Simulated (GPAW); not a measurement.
## Sc chain with one bond drawn out by 1.4 Å: current against bias, fitted and tested on a withheld row

System: Sc chain with one bond drawn out by 1.4 Å, 12 Sc in the cell. Cell as run: a = 9.000, b = 9.000, c = 35.000 Å, angles 90.0, 90.0, 90.0°, 12 atoms.

Method: GPAW LCAO, PAW setups; Landauer transmission from Green's functions with principal layers (ASE), zero bias; GPAW LCAO, PAW setups; Landauer transmission from Green's functions with principal layers (ASE), zero bias (GPAW 26.7.0). Settings shared by all rows: DZP basis, LDA, grid spacing 0.2 Å, smearing width 0.1 eV, energies (-3, 3, 0.075) eV, broadening 0.0001 eV, 1×1×3 SCF mesh, 10 k-points along the leads, period 11.2 Å, temperature 500 K, stretch 1.4 Å. The geometry was built from estimated bond lengths and not relaxed, so the numbers describe this model structure. The run had no spin polarisation, so a magnetic state, which chains and small molecules with open shells often have, wasn't tested. The currents use the zero-bias T(E) throughout, which holds only while the bias is small against the distance to the nearest feature.

Current through one cell, from the zero-bias transmission. not self-consistent under bias; the bias window is split evenly.

The table, with one value held back:

```tsv
bias (V)	current (μA)
0.1	8.7
0.2	17.3
0.5	?
1	81.6
1.5	118.7
2	154.5
```

Choose a law, fit it, and give the withheld current (bias = 0.5 V).

**Law.** With a transmission fixed at zero bias and a window split evenly, the current is odd in the bias: the first term is the conductance and the next ones follow the change of the transmission across the window. In symbols, I = c1 V + c3 V³ + c5 V⁵, with current in μA.

**Fit.** Least squares on 5 rows gives c1 = 84.894, c3 = -3.47 and c5 = 0.39036.

```tsv
bias (V)	computed	fit	computed − fit
0.1	8.7	8.49	0.21
0.2	17.3	16.95	0.35
1	81.6	81.81	-0.21
1.5	118.7	118.59	0.11
2	154.5	154.52	-0.02
```

In this fit the linear term is a conductance of 1.1 G₀ (G₀ = 77.48 μS).

**Prediction.** At bias = 0.5 V the law predicts 42.03 μA. The computed value is 42.3 μA, 0.27 above the prediction (0.7 % of it). The row lies between fitted rows, so this is an interpolation. The miss is 1.3 times the rms residual of the fit, 0.21.

The run (GPAW, transmission, LDA, LCAO, Sc, 12 atoms, k-mesh 1×1×3, basis dzp, transverse mesh 1×1) took 4.5 min on 2 threads of Intel Xeon Platinum 8259CL at 2.50GHz (Skylake/Cascade Lake), shared host.

[Logs are printed without paths, hosts, clocks, repeated set-up lines and the standing remarks that a program may print on its own settings, such as how far it seeks lower states.]

[Hosts, paths, dates, database ids (printed as entryN), source tags and the programs' standing remarks are cut or masked in the printed files.]
